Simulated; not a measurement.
# 2H-WSTe monolayer in a perpendicular field, part 2 of 3

Wanted: the out-of-plane response of the 2H-WSTe monolayer. A positive field points along +c.

Plane-wave DFT, PBE-D3(BJ), built-in PAW.

So far. Step 2 (Relaxing the slab): The lattice constant a goes from 3.365 to 3.330 Å.

### Step 3. Single point, field 0

A sawtooth potential applies the field, turning back in the middle of the vacuum. With the dipole correction the typed value is the field outside the slab. The induced dipole is small, so the SCF threshold is tight.

The cell differs from the one that the last finished run ended in (c 38.414 → 21.406 Å).

input.yaml

```yaml
crystal:
  lattice:
    - [3.3296476472, 0.0, 0.0]
    - [-1.6648238236, 2.8835594481, 0.0]
    - [0.0, 0.0, 21.4064315113]
  atoms:
    - { symbol: Te, position: [0.3333333333, 0.6666666667, 0.4204343912] }
    - { symbol: W, position: [0.0, 0.0, 0.5100651197] }
    - { symbol: S, position: [0.3333333333, 0.6666666667, 0.5795656088] }
kpoints:
  mp_grid: { grid: [18, 18, 1] }
  band_path:
    path: [[0, 0, 0], [0.5, 0, 0], [0.33333333, 0.33333333, 0], [0, 0, 0]]
    npoints: 16
hamiltonian:
  xc: pbe
  dispersion: d3bj
scf:
  occupations: { method: fermi_dirac, width: 0.02585 }
  convergence: { dr2_threshold: 1.0e-10 }
efield:
  axis: 3
  dipole_correction: true
  ramp_position: 0.97
  ramp_width: 0.06
  amplitude: 0
output:
  dos: { projected: true, e_range: [-6, 5] }
  bader: true
  write_potential: true
  write_density: true
  volumetric_format: npy
  elf: true
```

Started as:

```sh
> dft run input.yaml --threads 2 --pin off --max-ram 3072MiB --backend cpu --events-out ev --progress --plain --runs-dir out
```

Numbers of over 12 decimals in the logs are rounded to 6 here.

The program printed:

```text
[...]
Crystal: 3 atoms, lattice volume = 205.528 Å³
Basis set: ecut = 420 eV, 4055 PW (Γ)
Bands: 22, of which v1, the nominal top of the filled ones, is band 18 counted from 1 (17 counted from 0)
Symmetry: 6 space group operations
[...]
k-points: 37 of 324 (time reversal used)
[...]
SCF iter   1: F=—  HF=-18268.998614 eV  |F-HF|=—  |Δ(HF+E_count)|=         —  Δρ=3.05e-3  dr2=2.03e-2  ethr=1.77e-3  p=-0.070 e·Å  D=-6.20e-2 V/Å  ΔV_dip=1.33 eV  dr2_dipole=9.94e-4  V_vac-E_F(+/−)=5.16/3.83 eV  ⟨swp⟩=10.1  Hψ=5028  notcnv=0
efield: sawtooth ramp at fractional position 0.9700 (set: `efield.ramp_position`, or a place that a band, a saddle search or an elastic batch's reference lends), width 0.0600; the density the first Hamiltonian is built on has a dipole p = -0.070 e·Å; the dipole correction subtracts the counter field D = -6.20e-2 V/Å, which shifts the + side's vacuum level by +1.33 eV against the − side's; the planar-averaged density in the ramp window peaks in size at 2.3e-5 e/Å³
[...]
SCF iter   2: F=—  HF=-18269.018572 eV  |F-HF|=—  |Δ(HF+E_count)|=   2.00e-2  Δρ=2.82e-3  dr2=1.85e-1  ethr=5.64e-5  p=-0.047 e·Å  D=-4.11e-2 V/Å  ΔV_dip=0.88 eV  dr2_dipole=5.16e-2  V_vac-E_F(+/−)=4.90/4.02 eV  ⟨swp⟩=4.1  Hψ=2276  notcnv=0
[...]
SCF iter  11: F=-18269.001816 eV  HF=-18269.001816 eV  |F-HF|=1.02e-10  |Δ(HF+E_count)|=  5.31e-10  Δρ=9.74e-8  dr2=2.52e-11  ethr=1.00e-12  p=-0.076 e·Å  D=-6.69e-2 V/Å  ΔV_dip=1.43 eV  dr2_dipole=1.40e-12  V_vac-E_F(+/−)=5.10/3.66 eV  ⟨swp⟩=4.3  Hψ=2551  notcnv=0
SCF 1 converged in 11 iterations: F = -18269.001816 eV  dr2 = 2.52e-11
[...]
NSCF: frozen V_eff on 49 k-points
efield: sawtooth ramp at fractional position 0.9700 (kept from the solve that this one continues, or follows in the run), width 0.0600; the density the first Hamiltonian is built on has a dipole p = -0.076 e·Å; the dipole correction subtracts the counter field D = -6.69e-2 V/Å, which shifts the + side's vacuum level by +1.43 eV against the − side's; the planar-averaged density in the ramp window peaks in size at 2.3e-6 e/Å³
[...]
SCF converged after 11 iterations
Free energy (F): -18269.001816 eV
[...]
Internal energy: -18269.001816 eV  (E = F + TS)
E sigma→0 (E₀):  -18269.001816 eV
Fermi energy:    0.995015 eV
Dipole field:    D = -0.066917 V/Å  (p = -0.076006 e·Å, saw-weighted, corrected)
Work function:   Φ+ = 5.0953 eV   Φ− = 3.6629 eV
Levels:          The Fermi level and band energies are counted from a zero that moves with the ramp; work functions are not
[...]
--- Band table (eV; the first three rows and the last of 37) ---
  k-point 0: bands = [... 14 lower, -2.4347, -0.5081, -0.5081, 0.3334, 3.0971, 3.0971, 3.9419, 4.1366]
  k-point 1: bands = [... 14 lower, -2.3030, -0.6066, -0.5562, 0.3236, 3.0318, 3.1367, 3.7531, 4.0774]
  k-point 2: bands = [... 14 lower, -2.2542, -0.8726, -0.6675, 0.2534, 2.8831, 3.1818, 3.1842, 3.9835]
  k-point 36: bands = [... 14 lower, -3.3114, -3.1397, -1.8718, 0.0788, 1.7496, 2.7885, 3.7297, 5.0545]
--- Bader charges: 3 sites ---
  site symbol  charge [e]  shift [e]
     0     Te     -0.3108     0.0002
     1      W      1.0292     0.0023
     2      S     -0.7184     0.0021
  estimated error of the sums over rays = 4.1e-4 e
```

Wall time 28 s (2 threads of Arm Neoverse V1, shared host); peak memory 0.51 GiB; 56 s of CPU time.

Numbers from this step:

| Property | Result |
| --- | --- |
| gap on the k-mesh | 1.347 eV |
| dipole along the normal | -0.07601 e·Å |
| gap along the path | 1.324 eV |
| smallest direct gap along the path | 1.671 eV |
| step between the vacuum levels | 1.432 eV |
| ionisation energy, upper face | 5.757 eV |
| electron affinity, upper face | 4.433 eV |
| ionisation energy, lower face | 4.324 eV |
| gap, the smaller of path and mesh | 1.324 eV |

Running mean over a fixed 2.5 Å (it still follows the layers) of the planar mean; the ramp of the sawtooth is left out. Table of electron's electrostatic potential energy less the Fermi level by z:

| z (Å) | electron's electrostatic potential energy less the Fermi level (eV) |
| --- | --- |
| 3.0 | 3.66 |
| 3.5 | 3.66 |
| 4.0 | 3.66 |
| 4.5 | 3.66 |
| 5.0 | 3.66 |
| 5.5 | 3.64 |
| 6.0 | 3.58 |
| 6.5 | 3.34 |
| 7.0 | 2.36 |
| 7.5 | 0.758 |
| 8.0 | -0.305 |
| 8.5 | -2.03 |
| 9.0 | -3.76 |
| 9.5 | -6.04 |
| 10.0 | -8.24 |
| 10.5 | -9.92 |
| 11.0 | -10.5 |
| 11.5 | -10.6 |
| 12.0 | -8.60 |
| 12.5 | -4.79 |
| 13.0 | -1.76 |
| 13.5 | 0.793 |
| 14.0 | 3.22 |
| 14.5 | 4.65 |
| 15.0 | 5.00 |
| 15.5 | 5.08 |
| 16.0 | 5.09 |
| 16.5 | 5.09 |
| 17.0 | 5.10 |
| 17.5 | 5.10 |
| 18.0 | 5.10 |

The density of states has structure finer than the step of the table below, so its rows give means over 0.2 eV, whole bins alone (the curve runs from -6 to 2.66 eV). Peaks (eV: height): -5.86: 10.2, -4.81: 7.54, -4.68: 9.29, -2.86: 7.78, -1.20: 9.50, 1.61: 8.85, 1.83: 9.56.

Table of density of states by energy, zero at the Fermi level of the run, which the smearing sets inside the gap; means over each step:

energy (eV), density of states (states/eV a cell) and a bar:
```
     -5.8        4.4 ##########################
     -5.6        1.4 ########
     -5.4        0.9 ######
     -5.2        2.3 ##############
     -5.0        0.8 #####
     -4.8        4.4 ##########################
     -4.6        2.2 #############
     -4.4        0.8 #####
     -4.2        2.9 ##################
     -4.0        3.7 ######################
     -3.8        3.2 ###################
     -3.6        2.3 ##############
     -3.4        2.7 ################
     -3.2        1.7 ##########
     -3.0        0.6 ####
     -2.8        4.6 ############################
     -2.6        3.9 #######################
     -2.4        2.1 ############
     -2.2        1.3 ########
     -2.0        1.6 ##########
     -1.8        2.5 ###############
     -1.6        1.0 ######
     -1.4        1.3 ########
     -1.2        5.0 ##############################
     -1.0        2.4 ##############
     -0.8        0.8 #####
     -0.6        0.2 #
     -0.4        0.0 
     -0.2        0.0 
      0.0        0.0 
      0.2        0.0 
      0.4        0.0 
      0.6        0.1 #
      0.8        2.7 ################
      1.0        3.4 ####################
      1.2        1.8 ###########
      1.4        1.0 ######
      1.6        4.2 #########################
      1.8        4.9 #############################
      2.0        2.4 ###############
      2.2        2.4 ##############
      2.4        2.3 ##############
```

Projected DOS per atom over height of the atomic layer and energy from the Fermi level. Layers: Te W S from below.

Ten even steps from '_' (0.00 states/eV) to '@' (2.64 states/eV), each cell a mean:
```
..++::
..**--
::@@..
..--__
::**__
______
______
______
__..__
::%%::
..::__
::==..
::::..
##--==
....__
..----
::==++
::::==
--==++
....::
......
----==
```
Columns: height of the atomic layer (Å) from 9 to 12.4 (not evenly spaced); rows upwards: energy from the Fermi level (eV) from -5.96 to 2.59.

Electronic bands along the path, in eV, zero at the Fermi level of the run, which the smearing sets inside the gap:

| point | band 15 | band 16 | band 17 | band 18 | band 19 | band 20 | band 21 | band 22 |
| --- | --- | --- | --- | --- | --- | --- | --- | --- |
| Γ | -3.43 | -1.50 | -1.50 | -0.66 | 2.10 | 2.10 | 2.95 | 3.14 |
| halfway | -3.45 | -2.65 | -1.73 | -1.39 | 0.93 | 1.77 | 2.34 | 3.28 |
| M | -3.85 | -2.87 | -1.59 | -1.31 | 1.48 | 1.63 | 2.59 | 3.58 |
| halfway | -4.09 | -3.32 | -2.80 | -1.04 | 1.19 | 1.96 | 2.57 | 3.03 |
| K | -4.31 | -4.13 | -2.87 | -0.92 | 0.75 | 1.79 | 2.73 | 4.06 |
| halfway | -3.91 | -2.60 | -2.35 | -1.13 | 0.71 | 1.59 | 2.14 | 3.33 |
| Γ | -3.43 | -1.50 | -1.50 | -0.66 | 2.10 | 2.10 | 2.95 | 3.14 |

ELF in the ca plane at fractional y = 0.667, with atoms of Te and S within 0.2 Å of it. It is the smooth field of the valence electrons, not physical close to the nuclei.

Values, 5 rows by 16 columns, each cell a mean:
```
0.00 0.00 0.00 0.03 0.19 0.35 0.25 0.26 0.23 0.15 0.02 0.00 0.00 0.00 0.00 0.00
0.00 0.00 0.01 0.18 0.50 0.48 0.40 0.23 0.52 0.53 0.20 0.01 0.00 0.00 0.00 0.00
0.00 0.00 0.07 0.57 0.68 0.21 0.43 0.33 0.63 0.82 0.65 0.10 0.00 0.00 0.00 0.00
0.00 0.00 0.10 0.64 0.65 0.09 0.38 0.34 0.47 0.77 0.72 0.13 0.00 0.00 0.00 0.00
0.00 0.00 0.03 0.34 0.66 0.45 0.47 0.27 0.69 0.75 0.39 0.04 0.00 0.00 0.00 0.00
```
Columns run along c (16.0 Å, from fractional 0.17 to 0.92 of the cell), rows up along a (3.3 Å). Atoms in or near the plane, at fractional coordinates: Te at (0.42, 0.33), S at (0.58, 0.33).

Valence density in the ca plane at fractional y = 0.667, with atoms of Te and S within 0.2 Å of it. It is the smooth field of the valence electrons, not physical close to the nuclei.

Ten steps, logarithmic in the rise over the least value, from '0' (0 e/Å³) to '9' (13 e/Å³), each cell a mean:
```
00000000000000000112222233322110000000000000
00000000000000000011222234321110000000000000
00000000000000000122222233322221000000000000
00000000000000001235543222234432100000000000
00000000000000002368863222344443200000000000
00000000000000012479984222344244210000000000
00000000000000012479974222344344200000000000
00000000000000001346653222344443100000000000
00000000000000001123332223233321000000000000
```
Columns run along c (16.0 Å, from fractional 0.09 to 0.84 of the cell), rows up along a (3.3 Å). Atoms in or near the plane, at fractional coordinates: Te at (0.42, 0.33), S at (0.58, 0.33).

Electrostatic potential energy in the ca plane at fractional y = 0.667, with atoms of Te and S within 0.2 Å of it. With pseudopotentials it is smooth inside the atoms' cores, unlike the true potential.

Ten even steps from '0' (-26 eV) to '9' (6 eV), each cell a mean:
```
99999999999998878764346889999999999999999999
99999999999998888763246899999999999999999999
99999999999987667775557788999999999999999999
99999999999873333577776434799999999999999999
99999999999844885378873000489999999999999999
99999999999836998268871000289999999999999999
99999999999835997268872000289999999999999999
99999999999862553477775101689999999999999999
99999999999986435776567767899999999999999999
```
Columns run along c (16.0 Å, from fractional 0.17 to 0.92 of the cell; values clipped at the 3rd and 97th percentile), rows up along a (3.3 Å). Atoms in or near the plane, at fractional coordinates: Te at (0.42, 0.33), S at (0.58, 0.33).

The gap is 1.32 eV, with the valence edge 5.76 eV and the conduction edge 4.43 eV under the upper vacuum level. Spin-orbit coupling, left out in this run, matters for the bands of elements this heavy.

### Step 4. Single point, field 0.03 V/Å

input.yaml: that of step 3 with these lines changed.

```diff
@@ -25,6 +25,4 @@
   ramp_width: 0.06
-  amplitude: 0
+  amplitude: 0.03
 output:
-  dos: { projected: true, e_range: [-6, 5] }
-  bader: true
   write_potential: true
@@ -32,2 +30 @@
   volumetric_format: npy
-  elf: true
```

The program printed:

```text
[...]
Crystal: 3 atoms, lattice volume = 205.528 Å³
Basis set: ecut = 420 eV, 4055 PW (Γ)
Bands: 22, of which v1, the nominal top of the filled ones, is band 18 counted from 1 (17 counted from 0)
Symmetry: 6 space group operations
[...]
k-points: 37 of 324 (time reversal used)
[...]
--- Band table (eV; the first three rows and the last of 37) ---
  k-point 0: bands = [... 14 lower, -2.4418, -0.5126, -0.5126, 0.3328, 3.0944, 3.0944, 3.8826, 4.1304]
  k-point 1: bands = [... 14 lower, -2.3091, -0.6114, -0.5608, 0.3229, 3.0293, 3.1340, 3.7347, 4.0435]
  k-point 2: bands = [... 14 lower, -2.2601, -0.8780, -0.6722, 0.2524, 2.8797, 3.1777, 3.1789, 3.9775]
  k-point 36: bands = [... 14 lower, -3.3150, -3.1431, -1.8762, 0.0738, 1.7452, 2.7837, 3.7246, 5.0458]
[key lines of the parts left out:]
SCF converged after 16 iterations
Free energy (F): -18268.999672 eV
Fermi energy:    0.991695 eV
Dipole field:    D = -0.058889 V/Å  (p = -0.066887 e·Å, saw-weighted, corrected)
```

It took 20 s on 2 threads; peak memory 0.5 GiB.

The dipole is -0.0669 e·Å, 0.00912 e·Å from its value without field, and the gap 1.318 eV.

### Step 5. Atoms held, field -0.03 V/Å

input.yaml: that of step 4 with these lines changed.

```diff
@@ -25,3 +25,3 @@
   ramp_width: 0.06
-  amplitude: 0.03
+  amplitude: -0.03
 output:
```

The program printed:

```text
[...]
Crystal: 3 atoms, lattice volume = 205.528 Å³
Basis set: ecut = 420 eV, 4055 PW (Γ)
Bands: 22, of which v1, the nominal top of the filled ones, is band 18 counted from 1 (17 counted from 0)
Symmetry: 6 space group operations
[...]
k-points: 37 of 324 (time reversal used)
[...]
--- Band table (eV; the first three rows and the last of 37) ---
  k-point 0: bands = [... 14 lower, -2.4277, -0.5037, -0.5037, 0.3339, 3.0998, 3.0998, 3.9985, 4.1427]
  k-point 1: bands = [... 14 lower, -2.2970, -0.6020, -0.5517, 0.3242, 3.0342, 3.1394, 3.7684, 4.0835]
  k-point 2: bands = [... 14 lower, -2.2483, -0.8673, -0.6629, 0.2544, 2.8863, 3.1847, 3.1905, 3.9894]
  k-point 36: bands = [... 14 lower, -3.3079, -3.1365, -1.8674, 0.0836, 1.7539, 2.7932, 3.7346, 5.0631]
[key lines of the parts left out:]
SCF converged after 16 iterations
Free energy (F): -18269.004233 eV
Fermi energy:    0.998228 eV
Dipole field:    D = -0.074941 V/Å  (p = -0.085120 e·Å, saw-weighted, corrected)
```

Elapsed: 21 s, on 2 threads; peak memory 0.5 GiB; 40 s of CPU time.

The dipole is -0.0851 e·Å, -0.00911 e·Å from its value without field, and the gap 1.329 eV.

### Step 6. Atoms held, field 0.15 V/Å

input.yaml: that of step 5 with these lines changed.

```diff
@@ -25,3 +25,3 @@
   ramp_width: 0.06
-  amplitude: -0.03
+  amplitude: 0.15
 output:
```

The program printed:

```text
[...]
Crystal: 3 atoms, lattice volume = 205.528 Å³
Basis set: ecut = 420 eV, 4055 PW (Γ)
Bands: 22, of which v1, the nominal top of the filled ones, is band 18 counted from 1 (17 counted from 0)
Symmetry: 6 space group operations
[...]
k-points: 37 of 324 (time reversal used)
[...]
--- Band table (eV; the first three rows and the last of 37) ---
  k-point 0: bands = [... 14 lower, -2.4712, -0.5317, -0.5317, 0.3295, 3.0825, 3.0825, 3.6149, 4.1047]
  k-point 1: bands = [... 14 lower, -2.3341, -0.6312, -0.5800, 0.3192, 3.0181, 3.1222, 3.5998, 3.8748]
  k-point 2: bands = [... 14 lower, -2.2848, -0.9005, -0.6921, 0.2472, 2.8638, 3.1495, 3.1663, 3.9142]
  k-point 36: bands = [... 14 lower, -3.3303, -3.1574, -1.8946, 0.0531, 1.7270, 2.7636, 3.7036, 5.0095]
[key lines of the parts left out:]
SCF converged after 16 iterations
Free energy (F): -18268.993835 eV
Fermi energy:    0.977451 eV
Dipole field:    D = -0.026760 V/Å  (p = -0.030395 e·Å, saw-weighted, corrected)
```

It took 20 s on 2 threads; peak memory 0.5 GiB.

The dipole is -0.0304 e·Å, 0.0456 e·Å from its value without field, and the gap 1.297 eV.

### Step 7. Atoms held, field 0.25 V/Å

input.yaml: that of step 6 with these lines changed.

```diff
@@ -25,3 +25,3 @@
   ramp_width: 0.06
-  amplitude: 0.15
+  amplitude: 0.25
 output:
```

The program printed:

```text
[...]
Crystal: 3 atoms, lattice volume = 205.528 Å³
Basis set: ecut = 420 eV, 4055 PW (Γ)
Bands: 22, of which v1, the nominal top of the filled ones, is band 18 counted from 1 (17 counted from 0)
Symmetry: 6 space group operations
[...]
k-points: 37 of 324 (time reversal used)
[...]
--- Band table (eV; the first three rows and the last of 37) ---
  k-point 0: bands = [... 14 lower, -2.4967, -0.5486, -0.5486, 0.3256, 3.0715, 3.0715, 3.3458, 4.0822]
  k-point 1: bands = [... 14 lower, -2.3559, -0.6489, -0.5971, 0.3149, 3.0071, 3.1113, 3.3783, 3.7921]
  k-point 2: bands = [... 14 lower, -2.3064, -0.9204, -0.7097, 0.2417, 2.8465, 3.1208, 3.1548, 3.6440]
  k-point 36: bands = [... 14 lower, -3.3443, -3.1702, -1.9108, 0.0347, 1.7106, 2.7457, 3.6848, 4.9778]
[key lines of the parts left out:]
SCF converged after 16 iterations
Free energy (F): -18268.992318 eV
Fermi energy:    0.964351 eV
Dipole field:    D = 0.000055 V/Å  (p = 0.000062 e·Å, saw-weighted, corrected)
```

Wall time 20 s (2 threads); peak memory 0.5 GiB.

The dipole is 6.2e-5 e·Å, 0.0761 e·Å from its value without field, and the gap 1.279 eV.

### Step 8. Single point, field -0.25 V/Å

input.yaml: that of step 7 with these lines changed.

```diff
@@ -25,4 +25,6 @@
   ramp_width: 0.06
-  amplitude: 0.25
+  amplitude: -0.25
 output:
+  dos: { projected: true, e_range: [-6, 5] }
+  bader: true
   write_potential: true
@@ -30 +32,2 @@
   volumetric_format: npy
+  elf: true
```

The program printed:

```text
[...]
Crystal: 3 atoms, lattice volume = 205.528 Å³
Basis set: ecut = 420 eV, 4055 PW (Γ)
Bands: 22, of which v1, the nominal top of the filled ones, is band 18 counted from 1 (17 counted from 0)
Symmetry: 6 space group operations
[...]
k-points: 37 of 324 (time reversal used)
[...]
k-point 2: bands = [... 14 lower, -2.2081, -0.8309, -0.6315, 0.2587, 2.9036, 3.2027, 3.2322, 4.0303]
  k-point 36: bands = [... 14 lower, -3.2858, -3.1149, -1.8375, 0.1167, 1.7824, 2.8248, 3.7678, 5.1227]
--- Bader charges: 3 sites ---
  site symbol  charge [e]  shift [e]
     0     Te     -0.2970     0.0002
     1      W      1.0275     0.0023
     2      S     -0.7304     0.0021
  estimated error of the sums over rays = 3.9e-4 e
[key lines of the parts left out:]
SCF converged after 16 iterations
Free energy (F): -18269.030309 eV
Fermi energy:    1.018790 eV
Dipole field:    D = -0.133763 V/Å  (p = -0.151931 e·Å, saw-weighted, corrected)
```

It took 30 s on 2 threads; peak memory 0.5 GiB.

The dipole is -0.152 e·Å, -0.0759 e·Å from its value without field, and the gap 1.367 eV.

(Part 2 of 3 ends here.)

[Logs are printed without paths, hosts, clocks, repeated set-up lines and the standing remarks that a program may print on its own settings, such as how far it seeks lower states.]

[Hosts, paths, dates, database ids (printed as entryN), source tags and the programs' standing remarks are cut or masked in the printed files.]

[Maps of the electrostatic potential energy from the program leave out the sawtooth potential of an applied field or a dipole correction, so their vacuum need not be flat; planar profiles and work functions include it.]

[The density of states shown here was stored with 400 of the rows of the run's finer table, so its peaks can read low, often by over a quarter, or be missed, and its means over a window can be off by a tenth or more.]
